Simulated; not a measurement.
# Pd(100) / 5 layers LiH / Cr(100) under bias, part 2 of 2

Wanted: I(V), the biased transmission and the potential profile of Pd(100) / 5 layers LiH / Cr(100).

unnamed code; plane-wave DFT, PBE+D3(BJ), PAW files; relaxation of a short slab with its lowest layers held; PAW set soft_1 (the session's first sound run).

So far. Step 2 (Relaxing the junction's middle): One spacing between layers goes from 1.59 Å at the start to 1.27 Å. The largest force component on a free atom ends at 0.0041 eV/Å, under the tolerance of 0.03, after 12 steps.

## 3. Under bias

Bulk layers are now laid under and over the relaxed middle, so that the leads repeat exactly. The density is solved on a 7×7 mesh with one point along the slab's normal, since vacuum closes the cell; the transmission takes a finer 20×20 mesh, because tunnelling weighs small parts of the zone. The current is taken at 300 K, and the energy step of 0.036 eV resolves that Fermi function; the density is filled with the wider smearing of 0.1 eV, which the coarser mesh needs. The outer part of each lead acts as a reservoir. Both signs of the bias are run because the two electrodes differ.

This step: plane-wave DFT, PBE, PAW files; density and current solved under bias between two reservoirs (Landauer), middle relaxed in a short slab, bulk layers laid on; PAW set soft_1.

System of this step: Pd(100) / 5 layers LiH / Cr(100). The cell holds 37 atoms: 13 Pd, 5 H, 5 Li and 14 Cr. Cell: a = 2.751 Å, b = 2.751 Å, c = 68.967 Å, α = 90.0°, β = 90.0°, γ = 90.0°. It derives from LiH and Cr and Pd. Regions: left lead, 13 atoms (13 Pd); barrier, 10 atoms (5 H and 5 Li); right lead, 14 atoms (14 Cr). Vacuum lies along c.

Input file input.yaml:

```yaml
crystal:
  lattice:
    - [2.7505039575, 0.0, 0.0]
    - [0.0, 2.7505039575, 0.0]
    - [0.0, 0.0, 68.9668145392]
  atoms:
    - { symbol: Pd, position: [0.0, 0.0, 0.1014980907] }
    - { symbol: Pd, position: [0.5, 0.5, 0.1296986103] }
    - { symbol: Pd, position: [0.0, 0.0, 0.1578991298] }
    - { symbol: Pd, position: [0.5, 0.5, 0.1860996493] }
    - { symbol: Pd, position: [0.0, 0.0, 0.2143001688] }
    - { symbol: Pd, position: [0.5, 0.5, 0.2425006884] }
    - { symbol: Pd, position: [0.0, 0.0, 0.2707012079] }
    - { symbol: Pd, position: [0.5, 0.5, 0.2989017274] }
    - { symbol: Pd, position: [0.0, 0.0, 0.3271022469] }
    - { symbol: Pd, position: [0.5, 0.5, 0.3553027665] }
    - { symbol: Pd, position: [0.0, 0.0, 0.383503286] }
    - { symbol: Pd, position: [0.5, 0.5, 0.4119645219] }
    - { symbol: Pd, position: [0.0, 0.0, 0.4410368263] }
    - { symbol: H, position: [0.0, 0.0, 0.4659412737] }
    - { symbol: Li, position: [0.5, 0.5, 0.465474068] }
    - { symbol: H, position: [0.5, 0.5, 0.4939097969] }
    - { symbol: Li, position: [0.0, 0.0, 0.4941259062] }
    - { symbol: H, position: [0.0, 0.0, 0.5221451615] }
    - { symbol: Li, position: [0.5, 0.5, 0.5219137501] }
    - { symbol: H, position: [0.5, 0.5, 0.5501789625] }
    - { symbol: Li, position: [0.0, 0.0, 0.5498737148] }
    - { symbol: H, position: [0.0, 0.0, 0.5781235425] }
    - { symbol: Li, position: [0.5, 0.5, 0.5777543464] }
    - { symbol: Cr, position: [0.0, 0.0, 0.6042695925] }
    - { symbol: Cr, position: [0.5, 0.5, 0.622681038] }
    - { symbol: Cr, position: [0.0, 0.0, 0.6456661106] }
    - { symbol: Cr, position: [0.5, 0.5, 0.6686511832] }
    - { symbol: Cr, position: [0.0, 0.0, 0.6916362558] }
    - { symbol: Cr, position: [0.5, 0.5, 0.7146213284] }
    - { symbol: Cr, position: [0.0, 0.0, 0.737606401] }
    - { symbol: Cr, position: [0.5, 0.5, 0.7605914736] }
    - { symbol: Cr, position: [0.0, 0.0, 0.7835765462] }
    - { symbol: Cr, position: [0.5, 0.5, 0.8065616188] }
    - { symbol: Cr, position: [0.0, 0.0, 0.8295466914] }
    - { symbol: Cr, position: [0.5, 0.5, 0.852531764] }
    - { symbol: Cr, position: [0.0, 0.0, 0.8755168367] }
    - { symbol: Cr, position: [0.5, 0.5, 0.8985019093] }
kpoints:
  mp_grid: { grid: [7, 7, 1] }
hamiltonian:
  xc: pbe
  pseudopotentials: { kind: paw, paw: { folder: soft_1 } }
scf:
  occupations: { method: fermi_dirac, width: 0.1 }
  max_iter: 80
output:
  current_voltage:
    leads: [[4, 6], [30, 32]]
    bias: [0.5, -0.5, 1.0, -1.0]
    kmesh: [20, 20]
    de: 0.036
    electrode_ends: [12, 23]
  write_potential: true
  write_density: true
  volumetric_format: npy
  elf: true
```

Started as:

```
dft run input.yaml --threads 4 --pin off --max-ram 15360MiB --backend cpu --events-out ev --progress --plain --runs-dir out
```

Numbers of over 12 decimals in the logs are rounded to 6 here.

The program printed:

```text
[...]
Crystal: 37 atoms, lattice volume = 521.753 Å³
Basis set: ecut = 420 eV, 10387 PW (Γ)
Bands: 270, of which v1, the nominal top of the filled ones, is band 225 counted from 1 (224 counted from 0)
Symmetry: 8 space group operations
[...]
k-points: 10 of 49
[...]
SCF iter   1: F=—  HF=-139168.727463 eV  |F-HF|=—  |Δ(HF+E_count)|=         —  Δρ=3.79e-1  dr2=1.90e5  ethr=3.10e-3  ⟨swp⟩=7.3  Hψ=10300  notcnv=0
[...]
SCF iter  19: F=-139038.266650 eV  HF=-139038.266650 eV  |F-HF|=3.52e-8  |Δ(HF+E_count)|=   5.12e-9  Δρ=1.55e-6  dr2=3.79e-8  ethr=2.22e-11  ⟨swp⟩=8.9  Hψ=7360  notcnv=0
SCF 1 converged in 19 iterations: F = -139038.266650 eV  dr2 = 3.79e-8
[...]
bias +0 V, iteration  1: dr2 7.27e-1 eV, mean Fermi level 12.9084 eV
bias +0 V, iteration  2: dr2 9.54e-3 eV, mean Fermi level 12.9092 eV
bias +0 V, iteration  3: dr2 5.13e-3 eV, mean Fermi level 12.9088 eV
bias +0 V, iteration  4: dr2 2.24e-3 eV, mean Fermi level 12.9099 eV
bias +0 V, iteration  5: dr2 3.73e-4 eV, mean Fermi level 12.9096 eV
bias +0 V, iteration  6: dr2 3.42e-5 eV, mean Fermi level 12.9101 eV
bias +0 V, iteration  7: dr2 1.43e-5 eV, mean Fermi level 12.9102 eV
bias +0 V, iteration  8: dr2 4.39e-6 eV, mean Fermi level 12.9102 eV
bias +0 V, iteration  9: dr2 6.41e-7 eV, mean Fermi level 12.9101 eV
bias +0 V, iteration 10: dr2 1.50e-7 eV, mean Fermi level 12.9101 eV
bias +0 V, iteration 11: dr2 5.76e-8 eV, mean Fermi level 12.9101 eV
bias +0.5 V, iteration  1: dr2 1.86e3 eV, mean Fermi level 12.8957 eV
bias +0.5 V, iteration  2: dr2 6.29e2 eV, mean Fermi level 12.8784 eV
bias +0.5 V, iteration  3: dr2 5.47e1 eV, mean Fermi level 12.9017 eV
bias +0.5 V, iteration  4: dr2 5.46e0 eV, mean Fermi level 12.9004 eV
bias +0.5 V, iteration  5: dr2 1.70e-2 eV, mean Fermi level 12.8977 eV
bias +0.5 V, iteration  6: dr2 8.39e-2 eV, mean Fermi level 12.8967 eV
bias +0.5 V, iteration  7: dr2 1.93e-2 eV, mean Fermi level 12.8966 eV
bias +0.5 V, iteration  8: dr2 1.01e-3 eV, mean Fermi level 12.8967 eV
bias +0.5 V, iteration  9: dr2 3.63e-4 eV, mean Fermi level 12.8967 eV
bias +0.5 V, iteration 10: dr2 3.37e-5 eV, mean Fermi level 12.8965 eV
bias +0.5 V, iteration 11: dr2 1.12e-5 eV, mean Fermi level 12.8965 eV
bias +0.5 V, iteration 12: dr2 2.71e-7 eV, mean Fermi level 12.8965 eV
bias +0.5 V, iteration 13: dr2 3.97e-8 eV, mean Fermi level 12.8965 eV
bias -0.5 V, iteration  1: dr2 1.01e-2 eV, mean Fermi level 12.9234 eV
bias -0.5 V, iteration  2: dr2 2.99e-3 eV, mean Fermi level 12.9222 eV
bias -0.5 V, iteration  3: dr2 6.51e-5 eV, mean Fermi level 12.9222 eV
bias -0.5 V, iteration  4: dr2 1.25e-5 eV, mean Fermi level 12.9222 eV
bias -0.5 V, iteration  5: dr2 1.97e-5 eV, mean Fermi level 12.9221 eV
bias -0.5 V, iteration  6: dr2 2.52e-6 eV, mean Fermi level 12.9221 eV
bias -0.5 V, iteration  7: dr2 1.33e-6 eV, mean Fermi level 12.9221 eV
bias -0.5 V, iteration  8: dr2 4.23e-7 eV, mean Fermi level 12.9220 eV
bias -0.5 V, iteration  9: dr2 5.62e-8 eV, mean Fermi level 12.9220 eV
bias +1 V, iteration  1: dr2 1.05e-1 eV, mean Fermi level 12.8857 eV
bias +1 V, iteration  2: dr2 3.43e-2 eV, mean Fermi level 12.8822 eV
bias +1 V, iteration  3: dr2 5.54e-3 eV, mean Fermi level 12.8802 eV
bias +1 V, iteration  4: dr2 3.20e-4 eV, mean Fermi level 12.8796 eV
bias +1 V, iteration  5: dr2 3.05e-4 eV, mean Fermi level 12.8798 eV
bias +1 V, iteration  6: dr2 3.44e-5 eV, mean Fermi level 12.8798 eV
bias +1 V, iteration  7: dr2 2.72e-5 eV, mean Fermi level 12.8798 eV
[...]
bias -1 V, iteration  5: dr2 8.98e-4 eV, mean Fermi level 12.9321 eV
bias -1 V, iteration  6: dr2 2.05e-3 eV, mean Fermi level 12.9321 eV
bias -1 V, iteration  7: dr2 1.40e-3 eV, mean Fermi level 12.9321 eV
bias -1 V, iteration  8: dr2 7.11e-5 eV, mean Fermi level 12.9320 eV
bias -1 V, iteration  9: dr2 1.75e-5 eV, mean Fermi level 12.9319 eV
bias -1 V, iteration 10: dr2 3.74e-5 eV, mean Fermi level 12.9319 eV
bias -1 V, iteration 11: dr2 1.94e-5 eV, mean Fermi level 12.9319 eV
bias -1 V, iteration 12: dr2 8.66e-6 eV, mean Fermi level 12.9319 eV
bias -1 V, iteration 13: dr2 2.32e-6 eV, mean Fermi level 12.9319 eV
bias -1 V, iteration 14: dr2 1.09e-6 eV, mean Fermi level 12.9319 eV
bias -1 V, iteration 15: dr2 2.37e-7 eV, mean Fermi level 12.9319 eV
bias -1 V, iteration 16: dr2 7.25e-8 eV, mean Fermi level 12.9319 eV
transmission: 311 of 3102 steps passed
transmission: 621 of 3102 steps passed
[...]
transmission: 3102 of 3102 steps passed
WARN: The output density's exchange-correlation potential varies sharply where the density is thin. Do not read a vacuum level from v_tot or v_xc, or from such a field of the output density. On a cell that repeats whose density bears no net charge and no dipole along the vacuum's axis use v_es (v_loc + v_h of the components); under efield.dipole_correction with no amplitude use v_es + v_field, which holds any externa [...]
SCF converged after 19 iterations
Free energy (F): -139038.266650 eV
[...]
Internal energy: -139036.857681 eV  (E = F + TS)
E sigma→0 (E₀):  -139037.562165 eV
Entropy (-TS):   -1.408969 eV (-38.080 meV/atom)
Fermi energy:    12.906698 eV
[...]
--- Band table (eV; the first three rows and the last of 10) ---
  k-point 0: bands = [... 221 lower, 12.7257, 12.7525, 12.7525, 12.7582, 12.7919, 12.8541, 12.8778, 12.9080, ... 41 higher]
  k-point 1: bands = [... 221 lower, 12.7361, 12.7486, 12.7501, 12.8184, 12.8382, 12.8655, 12.9652, 12.9717, ... 41 higher]
  k-point 2: bands = [... 221 lower, 12.5713, 12.6606, 12.7146, 12.7256, 12.7766, 12.7974, 12.8510, 12.8903, ... 41 higher]
  k-point 9: bands = [... 221 lower, 13.2549, 13.4884, 13.4894, 13.8988, 14.0500, 14.0853, 14.0899, 14.1080, ... 41 higher]
--- Current–voltage curve ---
  leads      : [4, 6] from 7.00 to 26.45 and [30, 32] from 42.94 to 61.97 Å, reservoirs outside 19.38 and 49.86
  electrodes : end at 30.42 and 41.67 Å
  density    : 313 bands, filled at a thermal energy of 1.000e-1 eV; current at 300 K
  bias (V)   current (A)   every other point   every other energy   edges, levels   drop (V)   electrons moved   misfit (meV)   iterations
        +0      0.0000e0            0.0000e0             0.0000e0        0.0000e0     +0.000            0.00e0           62.1   11
      +0.5     1.4406e-7           1.4107e-7            1.4408e-7       4.2354e-8     +0.497           4.07e-3           61.2   13
      -0.5    -1.7168e-7          -1.2406e-7           -1.7268e-7       1.4063e-9     -0.500          -3.81e-3           61.4   9
        +1     3.0966e-7           3.1536e-7            3.0875e-7       5.3554e-8     +0.995           8.62e-3           60.8   10
        -1    -2.7264e-7          -2.0729e-7           -2.7453e-7      7.1351e-10     -1.000          -7.30e-3           60.9   16
  At 0 V the conductance is 1.9260e-7 S, 2.5459e12 S/m².
```

The job ended after 43 min (4 threads of Arm Neoverse V1, shared host; peak memory 4.3 GiB; 2.3 h of CPU time).

The column dr2 measures how far the density is from self-consistency, as an energy; F and HF (Harris–Foulkes) agree once it is small.

This step gave:

* free energy: -139038.2666 eV
* energy at zero smearing: -139037.5622 eV
* Fermi energy: 12.91 eV
* conductance at 0 V: 2.55e12 S/m²
* conductance at 0 V per cell: 0.002486 G₀
* current at 0.5 V: 1.44e-7 A
* voltage drop at 0.5 V: 0.4974 V
* current at -0.5 V: -1.72e-7 A
* voltage drop at -0.5 V: -0.4998 V
* current at 1 V: 3.10e-7 A
* voltage drop at 1 V: 0.9946 V
* current at -1 V: -2.73e-7 A
* voltage drop at -1 V: -0.9996 V
* cell area: 7.565 Å²
* I/V at the lowest positive bias, per cell: 0.003719 G₀

Cell area 7.565 Å². Current through one cell, I against bias:

| bias (V) | current through one cell, I (nA) |
| --- | --- |
| -1.000 | -273 |
| -0.500 | -172 |
| 0.000 | 0 |
| 0.500 | 144 |
| 1.000 | 310 |

Curves for up to five of the biases; the window between the two Fermi levels is ±V/2. The transmission per spin, zone mean by energy, zero at the mean Fermi level; read off at these points:

| energy (eV) | 0 V | 0.5 V | -0.5 V | 1 V | -1 V |
| --- | --- | --- | --- | --- | --- |
| -0.792 | - | - | - | 0.00107 | 4.5e-4 |
| -0.684 | - | - | - | 0.00105 | 0.00231 |
| -0.576 | - | - | - | 9.7e-4 | 7.3e-4 |
| -0.468 | - | 0.0103 | 5.9e-4 | 0.00148 | 0.00183 |
| -0.324 | - | 0.00134 | 2.7e-4 | 0.00245 | 0.00136 |
| -0.216 | 0.0208 | 0.00183 | 0.00477 | 0.00250 | 7.7e-4 |
| -0.108 | 0.00156 | 0.00318 | 0.00233 | 0.00320 | 4.0e-4 |
| 0.000 | 0.00237 | 0.00374 | 0.00348 | 0.00356 | 0.00232 |
| 0.108 | 0.00444 | 0.00445 | 0.00274 | 0.00323 | 0.00406 |
| 0.216 | 0.00551 | 0.00532 | 0.00317 | 0.00356 | 0.00665 |
| 0.324 | - | 0.00569 | 0.00513 | 0.00488 | 0.0135 |
| 0.468 | - | 0.00608 | 0.00834 | 0.0104 | 0.00471 |
| 0.576 | - | - | - | 0.0172 | 0.00778 |
| 0.684 | - | - | - | 0.0318 | 0.0116 |
| 0.792 | - | - | - | 0.0488 | 0.0133 |

Open channels of the leads at 0 V, zone mean against energy, zero at the Fermi level:

| energy (eV) | channels left | channels right |
| --- | --- | --- |
| -0.288 | 2.31 | 1.04 |
| -0.252 | 2.26 | 1.08 |
| -0.216 | 2.38 | 1.09 |
| -0.180 | 2.47 | 1.16 |
| -0.144 | 2.38 | 1.17 |
| -0.108 | 2.07 | 1.26 |
| -0.072 | 1.86 | 1.30 |
| -0.036 | 1.63 | 1.23 |
| 0.000 | 1.39 | 1.38 |
| 0.036 | 1.25 | 1.44 |
| 0.072 | 1.13 | 1.52 |
| 0.108 | 1.08 | 1.53 |
| 0.144 | 0.912 | 1.65 |
| 0.180 | 0.902 | 1.74 |
| 0.216 | 0.912 | 1.66 |
| 0.252 | 0.723 | 1.66 |
| 0.288 | 0.623 | 1.68 |

Hartree potential energy less that at 0 V, planar mean against z:

| z (Å) | 0.5 V (eV) | -0.5 V (eV) | 1 V (eV) | -1 V (eV) |
| --- | --- | --- | --- | --- |
| 2.5 | 0.0952 | -0.0963 | 0.189 | -0.192 |
| 5.0 | 0.210 | -0.210 | 0.418 | -0.422 |
| 7.5 | 0.236 | -0.238 | 0.469 | -0.478 |
| 10.0 | 0.236 | -0.238 | 0.470 | -0.477 |
| 12.5 | 0.236 | -0.238 | 0.469 | -0.478 |
| 15.0 | 0.236 | -0.238 | 0.469 | -0.477 |
| 17.5 | 0.235 | -0.238 | 0.467 | -0.477 |
| 20.0 | 0.236 | -0.238 | 0.469 | -0.477 |
| 22.5 | 0.236 | -0.238 | 0.469 | -0.478 |
| 25.0 | 0.236 | -0.238 | 0.469 | -0.478 |
| 27.5 | 0.236 | -0.238 | 0.469 | -0.478 |
| 30.0 | 0.238 | -0.240 | 0.472 | -0.483 |
| 32.5 | 0.215 | -0.212 | 0.433 | -0.421 |
| 35.0 | 0.0886 | -0.0751 | 0.201 | -0.134 |
| 37.5 | -0.0727 | 0.0860 | -0.118 | 0.188 |
| 40.0 | -0.225 | 0.228 | -0.444 | 0.460 |
| 42.5 | -0.263 | 0.260 | -0.528 | 0.519 |
| 45.0 | -0.262 | 0.261 | -0.527 | 0.520 |
| 47.5 | -0.263 | 0.262 | -0.528 | 0.521 |
| 50.0 | -0.261 | 0.262 | -0.525 | 0.522 |
| 52.5 | -0.261 | 0.261 | -0.526 | 0.521 |
| 55.0 | -0.263 | 0.262 | -0.530 | 0.522 |
| 57.5 | -0.263 | 0.262 | -0.530 | 0.522 |
| 60.0 | -0.264 | 0.262 | -0.531 | 0.522 |
| 62.5 | -0.266 | 0.264 | -0.534 | 0.525 |
| 65.0 | -0.213 | 0.211 | -0.426 | 0.422 |
| 67.5 | -0.0951 | 0.0935 | -0.191 | 0.187 |

ELF in the ca plane at fractional y = 0.000, with atoms of Pd and H and Li and Cr within 0.2 Å of it. It is the smooth field of the valence electrons, not physical close to the nuclei.

Ten even steps from '0' (0.31 × 1e-1) to '9' (9.99 × 1e-1), each cell a mean:
```
94048307999921770289981377512313774124215773
73001005999710000169961234323422342234312332
31000002465300000024532111234432112344432112
10011000111000010001122333443344324443444234
10000001233100000012322212344343112443442113
62000003798510000157751122224421222234422222
94025106999820440289981256413413664124314663
95069507999922891299991378612314885124215884
```
Columns run along c (16.0 Å, from fractional 0.48 to 0.71 of the cell), rows up along a (2.8 Å). Atoms in or near the plane, at fractional coordinates: Li at (0.49, 0.00), H at (0.52, 0.00), Li at (0.55, 0.00), H at (0.58, 0.00), Cr at (0.60, 0.00), Cr at (0.65, 0.00), Cr at (0.69, 0.00).

Valence density in the ca plane at fractional y = 0.000, with atoms of Pd and H and Li and Cr within 0.2 Å of it. It is the smooth field of the valence electrons, not physical close to the nuclei.

Ten steps, logarithmic in the rise over the least value, from '0' (0 e/Å³) to '9' (15 e/Å³), each cell a mean:
```
62100137998521001379984343201674013431047620
42111125776311111257763222100220001211002200
21111112343211111123431110000000000000000000
11111111221111111112211000000000000000000000
11111112222111111122221100000000000000000000
31111123565211111245642111000000001110000000
52111136887421111368874233101452012321025510
63100137998521001379985344202785013531058730
```
Columns run along c (16.0 Å, from fractional 0.34 to 0.57 of the cell), rows up along a (2.8 Å). Atoms in or near the plane, at fractional coordinates: Pd at (0.38, 0.00), Pd at (0.44, 0.00), H at (0.47, 0.00), Li at (0.49, 0.00), H at (0.52, 0.00), Li at (0.55, 0.00).

Electrostatic potential energy in the ca plane at fractional y = 0.000, with atoms of Pd and H and Li and Cr within 0.2 Å of it. With pseudopotentials it is smooth inside the atoms' cores, unlike the true potential.

Values in eV, 5 rows by 16 columns, each cell a mean:
```
 11 -10   9   3   9 -11  11   3  -7 -16  11 -11 -14  13  -6 -17
 13  10  13  13  13  10  13  14   8   3  13   6   5  13   9   2
 14  13  14  13  14  13  14  14  13  11  13  12  12  13  13  11
 13   5  12  13  12   5  13  13   3  -6  12  -1  -3  13   3  -7
  9 -16   7  -6   8 -17   9  -6  -9 -16  10 -12 -14  13  -8 -16
```
Columns run along c (16.0 Å, from fractional 0.48 to 0.71 of the cell; values clipped at the 3rd and 97th percentile), rows up along a (2.8 Å). Atoms in or near the plane, at fractional coordinates: Li at (0.49, 0.00), H at (0.52, 0.00), Li at (0.55, 0.00), H at (0.58, 0.00), Cr at (0.60, 0.00), Cr at (0.65, 0.00), Cr at (0.69, 0.00).

The biased cycles converged, and the potential of a lead differs from one period to the next by at most 62 meV, more than the few hundredths of an eV wanted.

By hand: at 1 V the transmission averages 0.00380 per spin between −V/2 and V/2, so I ≈ G0 T V = 7.748×10⁻⁵ S × 0.00380 × 1 V = 2.9e-7 A, against 3.1e-7 A from the program's sum.

## 4. Slope of the curve

This step: plane-wave DFT, PBE, PAW files; density and current solved under bias between two reservoirs (Landauer), differences of the sweep; PAW set soft_1.

Table of dI/dV by differences by bias:

| bias (V) | dI/dV by differences (G0 a cell) |
| --- | --- |
| -0.750 | 0.00261 |
| -0.250 | 0.00443 |
| 0.250 | 0.00372 |
| 0.750 | 0.00427 |

Rectification, by row:

| \|V\| (V) | I(+V) / \|I(-V)\| |
| --- | --- |
| 0.5 | 0.8392 |
| 1 | 1.136 |

## 5. Summary of results

- conductance at 0 V: 2.5e12 S/m²
- current density at -1 V: -3.60e12 A/m²
- current density at -0.5 V: -2.27e12 A/m²
- current density at 0.5 V: 1.90e12 A/m²
- current density at 1 V: 4.09e12 A/m²
- voltage drop at 1 V: 0.995 V

**Reading.** The junction passes 4.1e12 A/m² at 1 V and has a conductance of 2.5e12 S/m² at 0 V. With 0.0025 G0 per surface cell the junction is in the tunnelling regime. 99.5 % of the bias falls between the cuts in the two leads at 1 V, the rest at the reservoirs. From 0.5 to 1 V in size, I/V changes by a factor of 1.1 on the positive branch (near linear) and 0.79 on the negative one (sublinear). The conductance at 0 V is 0.67 times I/V at 0.5 V: the 0 V transmission averaged over ±0.25 eV is 0.0046; the step from there to 0.0037 is the change of the transmission under bias. Inside the window of the last bias the transmission varies by a factor of 39, so the current hangs on where the levels lie against the Fermi energies. At ±1 V the current is 1.1 times larger when the lower lead has the higher Fermi level, and the half mesh gives the same sense (1.5). The leads' potential fails to repeat by up to 62 meV, more than the few hundredths of an eV wanted. The program's estimate of what unresolved edges and levels may hide is 0.29 times the current at worst; it passes a fifth at 0.5 V, so those currents, and ratios taken from them, are uncertain by as much. On every other k-point the current differs by up to 28 % (at -0.5 V), so the mesh isn't converged. A semilocal functional makes the barrier's gap too small, which is expected to leave the current too high. The runs have no spin polarisation, although Cr can order magnetically, which would change the channels. The LiH is strained by -4.7 % in plane. Cr(100) is compressed by 4.6 % in plane to fit Pd(100), at its own atomic volume.

[Logs are printed without paths, hosts, clocks, repeated set-up lines and the standing remarks that a program may print on its own settings, such as how far it seeks lower states.]

[Hosts, paths, dates, database ids (printed as entryN), source tags and the programs' standing remarks are cut or masked in the printed files.]
